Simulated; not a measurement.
# MgAs2 (built on the sites of a database entry of SrN2): following an unstable mode, part 3 of 3

Which phase does MgAs2 (built on the sites of a database entry of SrN2) fall into along its unstable mode, and how much energy does it gain?

DFT PBE+D3(BJ), scalar-relativistic, plane waves, PAW.

So far, highest frequency on the path or at a solved wavevector (cm⁻¹): step 2 (response at finite wavevector) 252. Also lowest frequency on the path (cm⁻¹): step 2 -66.3.

The structure was built from a prototype and need not be the compound's stable phase.

## 6. Relaxation from the frozen mode

Starting from the lowest point found, all atoms and the cell are let go, so that strain and other modes of the same symmetry can join in.

Input file input.yaml:

```yaml
crystal:
  lattice:
    - [-1.8124776068, 1.8124776068, 4.3016932917]
    - [3.6249552135, 3.6249552135, 0.0]
    - [-5.4374328203, 5.4374328203, -4.3016932917]
  atoms:
    - { symbol: Mg, position: [0.2606040865, 0.5, 0.2475099615] }
    - { symbol: Mg, position: [0.7393959135, 0.5, 0.7524900385] }
    - { symbol: Mg, position: [0.4893959135, 0.0, 0.5024900385] }
    - { symbol: Mg, position: [0.0106040865, 0.0, -0.0024900385] }
    - { symbol: As, position: [0.5582438858, 0.0, 0.8258320034] }
    - { symbol: As, position: [0.0034583539, 0.0, 0.32026725] }
    - { symbol: As, position: [0.773605779, 0.5, 0.0792244327] }
    - { symbol: As, position: [0.2880964607, 0.5, 0.5668748207] }
    - { symbol: As, position: [0.976394221, 0.0, 0.6707755673] }
    - { symbol: As, position: [0.4619035393, 0.0, 0.1831251793] }
    - { symbol: As, position: [0.1917561142, 0.5, 0.9241679966] }
    - { symbol: As, position: [0.7465416461, 0.5, 0.42973275] }
kpoints:
  mp_grid: { grid: [8, 8, 4] }
hamiltonian:
  xc: pbe
  dispersion: d3bj
scf:
  occupations: { method: methfessel_paxton, width: 0.2 }
output:
  forces: true
  stress: true
  eigenvalues: true
relax:
  adjacent_minimum: "off"
  f_tol: 0.002
  max_steps: 120
  cell: { stress_tol: 0.03 }
```

The run is started by

```
> dft run input.yaml --threads 8 --pin off --max-ram 14336MiB --backend cpu --events-out ev --progress --plain --runs-dir out
```

Numbers of over 12 decimals in the logs are rounded to 6 here.

The log of the run:

```text
[...]
Crystal: 12 atoms, lattice volume = 226.102 Å³
Basis set: ecut = 420 eV, 4387 PW (Γ), exchange–correlation on 72×72×120 points (8 copies of the dense FFT grid, shifted against one another)
Bands: 96, of which v1, the nominal top of the filled ones, is band 80 counted from 1 (79 counted from 0)
Symmetry: 4 space group operations
[...]
k-points: 90 of 256
[...]
SCF iter   1: F=—  HF=-46549.725375 eV  |F-HF|=—  |Δ(HF+E_count)|=         —  Δρ=2.00e-3  dr2=1.14e-2  ethr=1.77e-3  ⟨swp⟩=6.0  Hψ=31190  notcnv=0
[...]
SCF iter   8: F=-46549.721419 eV  HF=-46549.721419 eV  |F-HF|=5.89e-8  |Δ(HF+E_count)|=   7.36e-8  S|Δr|=    0.00e0  Δρ=3.79e-6  dr2=3.33e-8  ethr=6.25e-11  ⟨swp⟩=8.6  Hψ=38185  notcnv=0
SCF 1 converged in 8 iterations: F = -46549.721419 eV  dr2 = 3.33e-8
[...]
relax step   1: F+E_penalty+E_count = -46549.72141876 eV  Δ(F+E_penalty+E_count) = +0.000e0 eV  max|allowed force component| = 1.229e-1 eV/Å  Δτ_max = 0.0000 Å  P = +0.276 GPa  Ω = 226.102 Å³  (8 SCF iters, dr2 threshold 1.00e-7 eV, accepted)
Crystal: 12 atoms, lattice volume = 227.353 Å³
Basis set: ecut = 420 eV, 4443 PW (Γ), exchange–correlation on 72×72×120 points (8 copies of the dense FFT grid, shifted against one another)
[...]
SCF iter   6: F=-46549.744915 eV  HF=-46549.744916 eV  |F-HF|=3.65e-7  |Δ(HF+E_count)|=   6.79e-7  S|Δr|=    0.00e0  Δρ=8.60e-6  dr2=4.32e-7  ethr=5.90e-10  ⟨swp⟩=6.0  Hψ=37470  notcnv=0
SCF 2 converged in 6 iterations: F = -46549.744915 eV  dr2 = 4.32e-7
relax step   2: F+E_penalty+E_count = -46549.74491547 eV  Δ(F+E_penalty+E_count) = -2.350e-2 eV  max|allowed force component| = 1.291e-1 eV/Å  Δτ_max = 0.0540 Å  P = -0.111 GPa  Ω = 227.353 Å³  energy of the carried Pulay correction = -1.510e-4 eV  (6 SCF iters, dr2 threshold 9.44e-7 eV, accepted)
Crystal: 12 atoms, lattice volume = 230.875 Å³
Basis set: ecut = 420 eV, 4499 PW (Γ), exchange–correlation on 72×72×120 points (8 copies of the dense FFT grid, shifted against one another)
[...]
SCF iter   7: F=-46549.828874 eV  HF=-46549.828875 eV  |F-HF|=1.11e-6  |Δ(HF+E_count)|=   3.87e-7  S|Δr|=    0.00e0  Δρ=1.11e-5  dr2=5.85e-7  ethr=6.51e-10  ⟨swp⟩=7.2  Hψ=38520  notcnv=0
SCF 3 converged in 7 iterations: F = -46549.828874 eV  dr2 = 5.85e-7
[...]
relax step   3: F+E_penalty+E_count = -46549.82887376 eV  Δ(F+E_penalty+E_count) = -8.396e-2 eV  max|allowed force component| = 2.973e-1 eV/Å  Δτ_max = 0.1974 Å  P = -0.610 GPa  Ω = 230.875 Å³  energy of the carried Pulay correction = -5.717e-4 eV  (7 SCF iters, dr2 threshold 1.04e-6 eV, accepted)
[... from here on, the SCF cycles and remarks between the steps are left out ...]
relax step   4: F+E_penalty+E_count = -46549.92216854 eV  Δ(F+E_penalty+E_count) = -9.329e-2 eV  max|allowed force component| = 4.392e-1 eV/Å  Δτ_max = 0.1917 Å  P = -0.598 GPa  Ω = 233.954 Å³  energy of the carried Pulay correction = -9.343e-4 eV  (7 SCF iters, dr2 threshold 1.20e-6 eV, accepted)
relax step   5: F+E_penalty+E_count = -46550.17310577 eV  Δ(F+E_penalty+E_count) = -2.509e-1 eV  max|allowed force component| = 3.187e-1 eV/Å  Δτ_max = 0.2000 Å  P = -0.469 GPa  Ω = 235.128 Å³  energy of the carried Pulay correction = -1.071e-3 eV  (8 SCF iters, dr2 threshold 1.20e-6 eV, accepted)
relax step   6: F+E_penalty+E_count = -46550.28094455 eV  Δ(F+E_penalty+E_count) = -1.078e-1 eV  max|allowed force component| = 1.890e-1 eV/Å  Δτ_max = 0.2000 Å  P = +0.013 GPa  Ω = 234.030 Å³  energy of the carried Pulay correction = -9.432e-4 eV  (7 SCF iters, dr2 threshold 1.20e-6 eV, accepted)
relax step   7: F+E_penalty+E_count = -46550.35338475 eV  Δ(F+E_penalty+E_count) = -7.244e-2 eV  max|allowed force component| = 7.731e-2 eV/Å  Δτ_max = 0.2000 Å  P = -0.260 GPa  Ω = 237.160 Å³  energy of the carried Pulay correction = -1.307e-3 eV  (8 SCF iters, dr2 threshold 1.20e-6 eV, accepted)
relax step   8: F+E_penalty+E_count = -46550.39915119 eV  Δ(F+E_penalty+E_count) = -4.577e-2 eV  max|allowed force component| = 1.402e-1 eV/Å  Δτ_max = 0.1949 Å  P = -0.185 GPa  Ω = 237.333 Å³  energy of the carried Pulay correction = -1.327e-3 eV  (8 SCF iters, dr2 threshold 1.20e-6 eV, accepted)
relax step   9: F+E_penalty+E_count = -46550.42059310 eV  Δ(F+E_penalty+E_count) = -2.144e-2 eV  max|allowed force component| = 4.567e-1 eV/Å  Δτ_max = 0.1972 Å  P = +1.042 GPa  Ω = 233.965 Å³  energy of the carried Pulay correction = -9.356e-4 eV  (9 SCF iters, dr2 threshold 1.20e-6 eV, accepted)
relax step  10: F+E_penalty+E_count = -46550.47809974 eV  Δ(F+E_penalty+E_count) = -5.751e-2 eV  max|allowed force component| = 1.809e-1 eV/Å  Δτ_max = 0.1292 Å  P = +1.045 GPa  Ω = 231.454 Å³  energy of the carried Pulay correction = -6.403e-4 eV  (8 SCF iters, dr2 threshold 1.20e-6 eV, accepted)
relax step  11: F+E_penalty+E_count = -46550.41001978 eV  Δ(F+E_penalty+E_count) = +6.808e-2 eV  max|allowed force component| = 2.961e-1 eV/Å  Δτ_max = 0.2000 Å  P = +0.397 GPa  Ω = 232.517 Å³  energy of the carried Pulay correction = -7.657e-4 eV  (8 SCF iters, dr2 threshold 1.20e-6 eV, rejected (line search))
relax step  12: F+E_penalty+E_count = -46550.52386414 eV  Δ(F+E_penalty+E_count) = -4.576e-2 eV  max|allowed force component| = 5.731e-2 eV/Å  Δτ_max = 0.0971 Å  P = -0.746 GPa  Ω = 237.075 Å³  energy of the carried Pulay correction = -1.297e-3 eV  (14 SCF iters, accepted)
relax step  13: F+E_penalty+E_count = -46550.51801331 eV  Δ(F+E_penalty+E_count) = +5.851e-3 eV  max|allowed force component| = 7.996e-2 eV/Å  Δτ_max = 0.0608 Å  P = +0.419 GPa  Ω = 233.528 Å³  energy of the carried Pulay correction = -8.844e-4 eV  (7 SCF iters, dr2 threshold 1.20e-6 eV, rejected (line search))
relax step  14: F+E_penalty+E_count = -46550.53539211 eV  Δ(F+E_penalty+E_count) = -1.153e-2 eV  max|allowed force component| = 3.294e-2 eV/Å  Δτ_max = 0.0242 Å  P = +0.018 GPa  Ω = 234.588 Å³  energy of the carried Pulay correction = -1.008e-3 eV  (12 SCF iters, accepted)
relax step  15: F+E_penalty+E_count = -46550.53686484 eV  Δ(F+E_penalty+E_count) = -1.473e-3 eV  max|allowed force component| = 4.552e-2 eV/Å  Δτ_max = 0.0136 Å  P = +0.025 GPa  Ω = 234.637 Å³  energy of the carried Pulay correction = -1.014e-3 eV  (7 SCF iters, dr2 threshold 6.78e-8 eV, accepted)
[...]
relax step  24: F+E_penalty+E_count = -46550.75204492 eV  Δ(F+E_penalty+E_count) = -2.545e-5 eV  max|allowed force component| = 2.679e-2 eV/Å  Δτ_max = 0.0250 Å  P = +0.124 GPa  Ω = 242.345 Å³  energy of the carried Pulay correction = -1.898e-3 eV  (7 SCF iters, dr2 threshold 8.94e-8 eV, rejected (line search))
relax step  25: F+E_penalty+E_count = -46550.75291226 eV  Δ(F+E_penalty+E_count) = -8.928e-4 eV  max|allowed force component| = 9.963e-3 eV/Å  Δτ_max = 0.0123 Å  P = -0.012 GPa  Ω = 242.725 Å³  energy of the carried Pulay correction = -1.941e-3 eV  (11 SCF iters, accepted)
relax step  26: F+E_penalty+E_count = -46550.75326707 eV  Δ(F+E_penalty+E_count) = -3.548e-4 eV  max|allowed force component| = 6.033e-3 eV/Å  Δτ_max = 0.0154 Å  P = +0.005 GPa  Ω = 242.803 Å³  energy of the carried Pulay correction = -1.950e-3 eV  (8 SCF iters, dr2 threshold 6.20e-9 eV, accepted)
relax step  27: F+E_penalty+E_count = -46550.75330651 eV  Δ(F+E_penalty+E_count) = -3.943e-5 eV  max|allowed force component| = 1.148e-2 eV/Å  Δτ_max = 0.0120 Å  P = +0.026 GPa  Ω = 242.857 Å³  energy of the carried Pulay correction = -1.956e-3 eV  (8 SCF iters, dr2 threshold 2.27e-9 eV, accepted)
relax step  28: F+E_penalty+E_count = -46550.75336076 eV  Δ(F+E_penalty+E_count) = -5.425e-5 eV  max|allowed force component| = 6.440e-3 eV/Å  Δτ_max = 0.0039 Å  P = -0.018 GPa  Ω = 242.995 Å³  energy of the carried Pulay correction = -1.971e-3 eV  (7 SCF iters, dr2 threshold 1.21e-8 eV, accepted)
relax step  29: F+E_penalty+E_count = -46550.75340973 eV  Δ(F+E_penalty+E_count) = -4.898e-5 eV  max|allowed force component| = 5.921e-3 eV/Å  Δτ_max = 0.0031 Å  P = -0.005 GPa  Ω = 242.956 Å³  energy of the carried Pulay correction = -1.967e-3 eV  (7 SCF iters, dr2 threshold 4.44e-9 eV, accepted)
relax step  30: F+E_penalty+E_count = -46550.75342160 eV  Δ(F+E_penalty+E_count) = -1.186e-5 eV  max|allowed force component| = 2.722e-3 eV/Å  Δτ_max = 0.0022 Å  P = +0.008 GPa  Ω = 242.914 Å³  energy of the carried Pulay correction = -1.962e-3 eV  (7 SCF iters, dr2 threshold 2.19e-9 eV, accepted)
relax step  31: F+E_penalty+E_count = -46550.75342553 eV  Δ(F+E_penalty+E_count) = -3.933e-6 eV  max|allowed force component| = 4.562e-4 eV/Å  Δτ_max = 0.0008 Å  P = +0.000 GPa  Ω = 242.938 Å³  energy of the carried Pulay correction = -1.965e-3 eV  (7 SCF iters, dr2 threshold 4.63e-10 eV, accepted)
relax step  32: F+E_penalty+E_count = -46550.77563658 eV  Δ(F+E_penalty+E_count) = -2.221e-2 eV  max|allowed force component| = 6.111e-4 eV/Å  Δτ_max = 0.0000 Å  P = +0.163 GPa  Ω = 242.938 Å³  stress off target by 4.19e-1 GPa  SCF on the basis re-selected at this cell (its energy is not comparable with the rows above)  (9 SCF iters)
relax step  33: F+E_penalty+E_count = -46550.77779169 eV  Δ(F+E_penalty+E_count) = -2.155e-3 eV  max|allowed force component| = 1.142e-2 eV/Å  Δτ_max = 0.0128 Å  P = +0.000 GPa  Ω = 244.114 Å³  energy of the carried Pulay correction = -1.308e-4 eV  (6 SCF iters, dr2 threshold 4.38e-7 eV, accepted)
relax step  34: F+E_penalty+E_count = -46550.77811590 eV  Δ(F+E_penalty+E_count) = -3.242e-4 eV  max|allowed force component| = 1.598e-2 eV/Å  Δτ_max = 0.0170 Å  P = +0.071 GPa  Ω = 244.170 Å³  energy of the carried Pulay correction = -1.379e-4 eV  (7 SCF iters, dr2 threshold 3.25e-8 eV, accepted)
relax step  35: F+E_penalty+E_count = -46550.77843640 eV  Δ(F+E_penalty+E_count) = -3.205e-4 eV  max|allowed force component| = 7.253e-3 eV/Å  Δτ_max = 0.0090 Å  P = -0.012 GPa  Ω = 244.612 Å³  energy of the carried Pulay correction = -1.891e-4 eV  (6 SCF iters, dr2 threshold 3.99e-8 eV, accepted)
relax step  36: F+E_penalty+E_count = -46550.77846259 eV  Δ(F+E_penalty+E_count) = -2.618e-5 eV  max|allowed force component| = 2.415e-3 eV/Å  Δτ_max = 0.0021 Å  P = -0.008 GPa  Ω = 244.667 Å³  energy of the carried Pulay correction = -1.955e-4 eV  (7 SCF iters, dr2 threshold 3.29e-9 eV, accepted)
relax step  37: F+E_penalty+E_count = -46550.77847463 eV  Δ(F+E_penalty+E_count) = -1.204e-5 eV  max|allowed force component| = 9.642e-4 eV/Å  Δτ_max = 0.0020 Å  P = -0.000 GPa  Ω = 244.649 Å³  energy of the carried Pulay correction = -1.933e-4 eV  (7 SCF iters, dr2 threshold 3.65e-10 eV, accepted)
[...]
SCF iter   5: F=-46550.778667 eV  HF=-46550.778667 eV  |F-HF|=7.28e-12  |Δ(HF+E_count)|=   1.51e-9  S|Δr|=    0.00e0  Δρ=6.61e-8  dr2=1.54e-11  ethr=1.00e-12  ⟨swp⟩=6.0  Hψ=33898  notcnv=0
SCF 38 converged in 5 iterations: F = -46550.778667 eV  dr2 = 1.54e-11
relax step  38: F+E_penalty+E_count = -46550.77866746 eV  Δ(F+E_penalty+E_count) = -1.928e-4 eV  max|allowed force component| = 9.599e-4 eV/Å  Δτ_max = 0.0000 Å  P = -0.001 GPa  Ω = 244.649 Å³  stress off target by 3.53e-3 GPa  SCF on the basis re-selected at this cell (its energy is not comparable with the rows above)  (5 SCF iters)
[...]
SCF converged after 5 iterations
[...]
Free energy (F): -46550.778667 eV
[...]
Internal energy: -46550.786978 eV  (E = F + TS)
E sigma→0 (E₀):  -46550.780745 eV
Entropy (-TS):   0.008310 eV (0.693 meV/atom)
Fermi energy:    9.432263 eV
[...]
--- Forces (eV/Å), atoms counted from 1 ---
  atom   1  Mg     0.00030375    -0.00030375     0.00008307
  atom   2  Mg     0.00026782    -0.00026782    -0.00005308
  atom   3  Mg    -0.00030375     0.00030375    -0.00008307
  atom   4  Mg    -0.00026782     0.00026782     0.00005308
  atom   5  As    -0.00019822     0.00019822    -0.00042931
  atom   6  As    -0.00008312     0.00008312    -0.00095990
  atom   7  As    -0.00023055     0.00023055    -0.00062143
  atom   8  As     0.00042707    -0.00042707    -0.00079127
  atom   9  As     0.00023055    -0.00023055     0.00062143
  atom  10  As    -0.00042707     0.00042707     0.00079127
  atom  11  As     0.00019822    -0.00019822     0.00042931
  atom  12  As     0.00008312    -0.00008312     0.00095990
  max |Σ_I F_I| component: 1.08e-19 eV/Å
--- Stress (GPa, compression-positive) ---
       -0.001907       0.000989      -0.001055
        0.000989      -0.001907       0.001055
       -0.001055       0.001055      -0.000025
  P = ⅓ Tr σ = -0.0013 GPa (-0.013 kbar)
--- Band table (eV; the first three rows and the last of 90) ---
  k-point 0: bands = [... 76 lower, 8.4660, 8.5112, 8.6392, 8.6715, 9.5720, 9.9318, 10.2979, 11.1007, ... 12 higher]
  k-point 1: bands = [... 76 lower, 8.2841, 8.4112, 8.4536, 8.6666, 9.0624, 9.6628, 10.3868, 10.7733, ... 12 higher]
  k-point 2: bands = [... 76 lower, 8.1319, 8.3931, 8.5906, 8.7401, 8.7837, 9.2455, 10.3295, 10.5733, ... 12 higher]
  k-point 89: bands = [... 76 lower, 8.8715, 8.8715, 9.7499, 9.7499, 10.4079, 10.4079, 10.9826, 10.9826, ... 12 higher]
--- Relaxed structure (36 steps of the walk, 32 accepted, 2 SCFs on fresh bases) ---
  F+E_penalty+E_count = -46550.77866746 eV   max|allowed force component| = 9.599e-4 eV/Å   (the final SCF, on the basis selected at the relaxed cell)
  cell:  # Å, volume = 244.6486 Å³
    - [-2.249512, 2.249512, 4.795965]
    - [3.684504, 3.684504, 0.0]
    - [-5.260897, 5.260897, -3.542359]
  atoms:
    - { symbol: Mg, position: [0.327309, 0.500000, 0.177609] }
    - { symbol: Mg, position: [0.709076, 0.500000, 0.762946] }
    - { symbol: Mg, position: [0.422691, 0.0, 0.572391] }
    - { symbol: Mg, position: [0.040924, -2.168404344971009e-18, -0.012946] }
    - { symbol: As, position: [0.608799, 0.0, 0.866886] }
    - { symbol: As, position: [-0.112659, 0.0, 0.338382] }
    - { symbol: As, position: [0.799289, 0.500000, 0.092755] }
    - { symbol: As, position: [0.444976, 0.500000, 0.514781] }
    - { symbol: As, position: [0.950711, 0.0, 0.657245] }
    - { symbol: As, position: [0.305024, -5.551115123125783e-17, 0.235219] }
    - { symbol: As, position: [0.141201, 0.5, 0.883114] }
    - { symbol: As, position: [0.862659, 0.5, 0.411618] }
```

Wall time 6.1 min (8 threads of AMD EPYC 9R14 (Zen 4), shared host); peak memory 2.2 GiB.

Relaxation path (22 of 38):

```
step  energy less that of the first step (eV)  largest force component (eV/Å)  pressure (GPa)  volume (Å³)
   1                                   0.0000                          0.1229            0.28       226.10
   3                                  -0.1075                          0.2973           -0.61       230.87
   5                                  -0.4517                          0.3187           -0.47       235.13
   6                                  -0.5595                          0.1890            0.01       234.03
   8                                  -0.6777                          0.1402           -0.18       237.33
  10                                  -0.7567                          0.1809            1.05       231.45
  12                                  -0.8024                          0.0573           -0.75       237.08
  13                                  -0.7966                          0.0800            0.42       233.53
  15                                  -0.8154                          0.0455            0.03       234.64
  17                                  -0.8621                          0.1729            0.24       235.08
  19                                  -0.9457                          0.3763            0.26       239.94
  20                                  -0.9442                          0.5200           -0.05       243.65
  22                                  -1.0236                          0.0948            0.14       242.30
  24                                  -1.0306                          0.0268            0.12       242.35
  26                                  -1.0318                          0.0060            0.01       242.80
  27                                  -1.0319                          0.0115            0.03       242.86
  29                                  -1.0320                          0.0059            0.00       242.96
  31                                  -1.0320                          0.0005            0.00       242.94
  33                                  -1.0564                          0.0114            0.00       244.11
  34                                  -1.0567                          0.0160            0.07       244.17
  36                                  -1.0570                          0.0024           -0.01       244.67
 38*                                  -1.0572                          0.0010            0.00       244.65
```

Relaxation steps marked * repeat the geometry before them on a plane-wave basis chosen anew for their cell, so energy and pressure can jump there. Other such steps can lie between the rows shown. Relaxation steps 11, 13, 20, 24 were tried and not accepted.

Forces are held to the 4 operations that the run works with; a distortion that breaks them can't arise in this run.

```
     cell as run  before  after   change
           a (Å)   5.007  5.755  +14.9 %
           b (Å)   5.126  5.211   +1.6 %
           c (Å)   8.811  8.240   -6.5 %
           β (°)   88.43  81.90   -7.4 %
volume (Å³/atom)   18.84  20.39   +8.2 %
```

The atoms that moved most (Å, as changes of fractional coordinates times the final cell):

```
atom      dx      dy      dz  length
 As8  -0.079   0.079   0.937   0.944
As10   0.079  -0.079  -0.937   0.944
 As6   0.166  -0.166  -0.621   0.664
As12  -0.166   0.166   0.621   0.664
 Mg3  -0.218   0.218  -0.568   0.646
 Mg1   0.218  -0.218   0.568   0.646
 As5  -0.330   0.330   0.097   0.476
As11   0.330  -0.330  -0.097   0.476
```

The relaxed structure:

```
Mg As
1.0
    -2.24951    2.24951    4.79596
     3.68450    3.68450    0.00000
    -5.26090    5.26090   -3.54236
Mg As
4 8
Direct
  0.32731 0.50000 0.17761
  0.70908 0.50000 0.76295
  0.42269 0.00000 0.57239
  0.04092 0.00000 0.98705
  0.60880 0.00000 0.86689
  0.88734 0.00000 0.33838
  0.79929 0.50000 0.09275
  0.44498 0.50000 0.51478
  0.95071 0.00000 0.65725
  0.30502 0.00000 0.23522
  0.14120 0.50000 0.88311
  0.86266 0.50000 0.41162
```

This step gave:

```
pressure        : -0.001280 GPa
volume per atom : 20.39 Å³
```

The distorted start has space group P2_1/m; the relaxation ends in P2_1/m.

## 7. The phases reached

The phases reached along the modes that were followed are set side by side.

Energies are those of the first relaxation, on the mesh of the frozen mode; space group, volume and gap are those of the last relaxation. Phases, by row:

```
               mode frozen in  space group  energy from parent (meV/atom)  volume (Å³/atom)  gap on mesh (eV)  lowest zone-centre optical mode (cm⁻¹)  largest shift (Å)
                       parent       I4/mmm                              0             18.84                 0                                       –                  –
   q = (0, 0, -0.5), 66i cm⁻¹         Cmcm                         -75.79             19.49                 0                                  -198.5              0.808
q = (0, -0.5, 0.25), 41i cm⁻¹       P2_1/m                         -89.18             20.39                 0                                       –              0.997
```

## 8. Outcome

```json
{"unstable mode of the parent": "q = (0, -0.5, 0.25), 41i cm⁻¹", "depth at the lowest point sampled": "0.919 meV/atom", "largest atomic shift at that point": "0.14 Å", "space group reached (within 0.01 Å)": "P2_1/m", "energy gained over the parent (first relaxation, on the mesh of the frozen mode)": "89.2 meV/atom", "volume per atom, phase reached": "20.4 Å³"}
```

Along this mode the structure falls into P2_1/m, 89.2 meV/atom below the parent. At the parent's cell the well is 0.919 meV/atom deep on the steps tried, with its lowest point at a shift of 0.14 Å. Relaxing atoms and cell changes the gain by +88.26 meV/atom against the lowest step (energies at zero smearing). Most of the total comes from this relaxation. The modes of the phase reached were not computed on this path. How so shallow a well moves with the k mesh was not tested. Of the 2 patterns followed to their end from this parent, this one reaches the lowest energy. Each path keeps the symmetry of its pattern, so a lower phase may lie along a pattern not tried. With no gap, or one that is small against the smearing, the frequencies hang on the k mesh and the smearing, most of all near Kohn anomalies. In the phonons the program treats the change of the C6 weights of the dispersion term with coordination only in part. The starting cell was built on a prototype and not taken from a measurement, so the phase need not exist.

[Logs are printed without paths, hosts, clocks, repeated set-up lines and the standing remarks that a program may print on its own settings, such as how far it seeks lower states.]

[Hosts, paths, dates, database ids (printed as entryN), source tags and the programs' standing remarks are cut or masked in the printed files.]
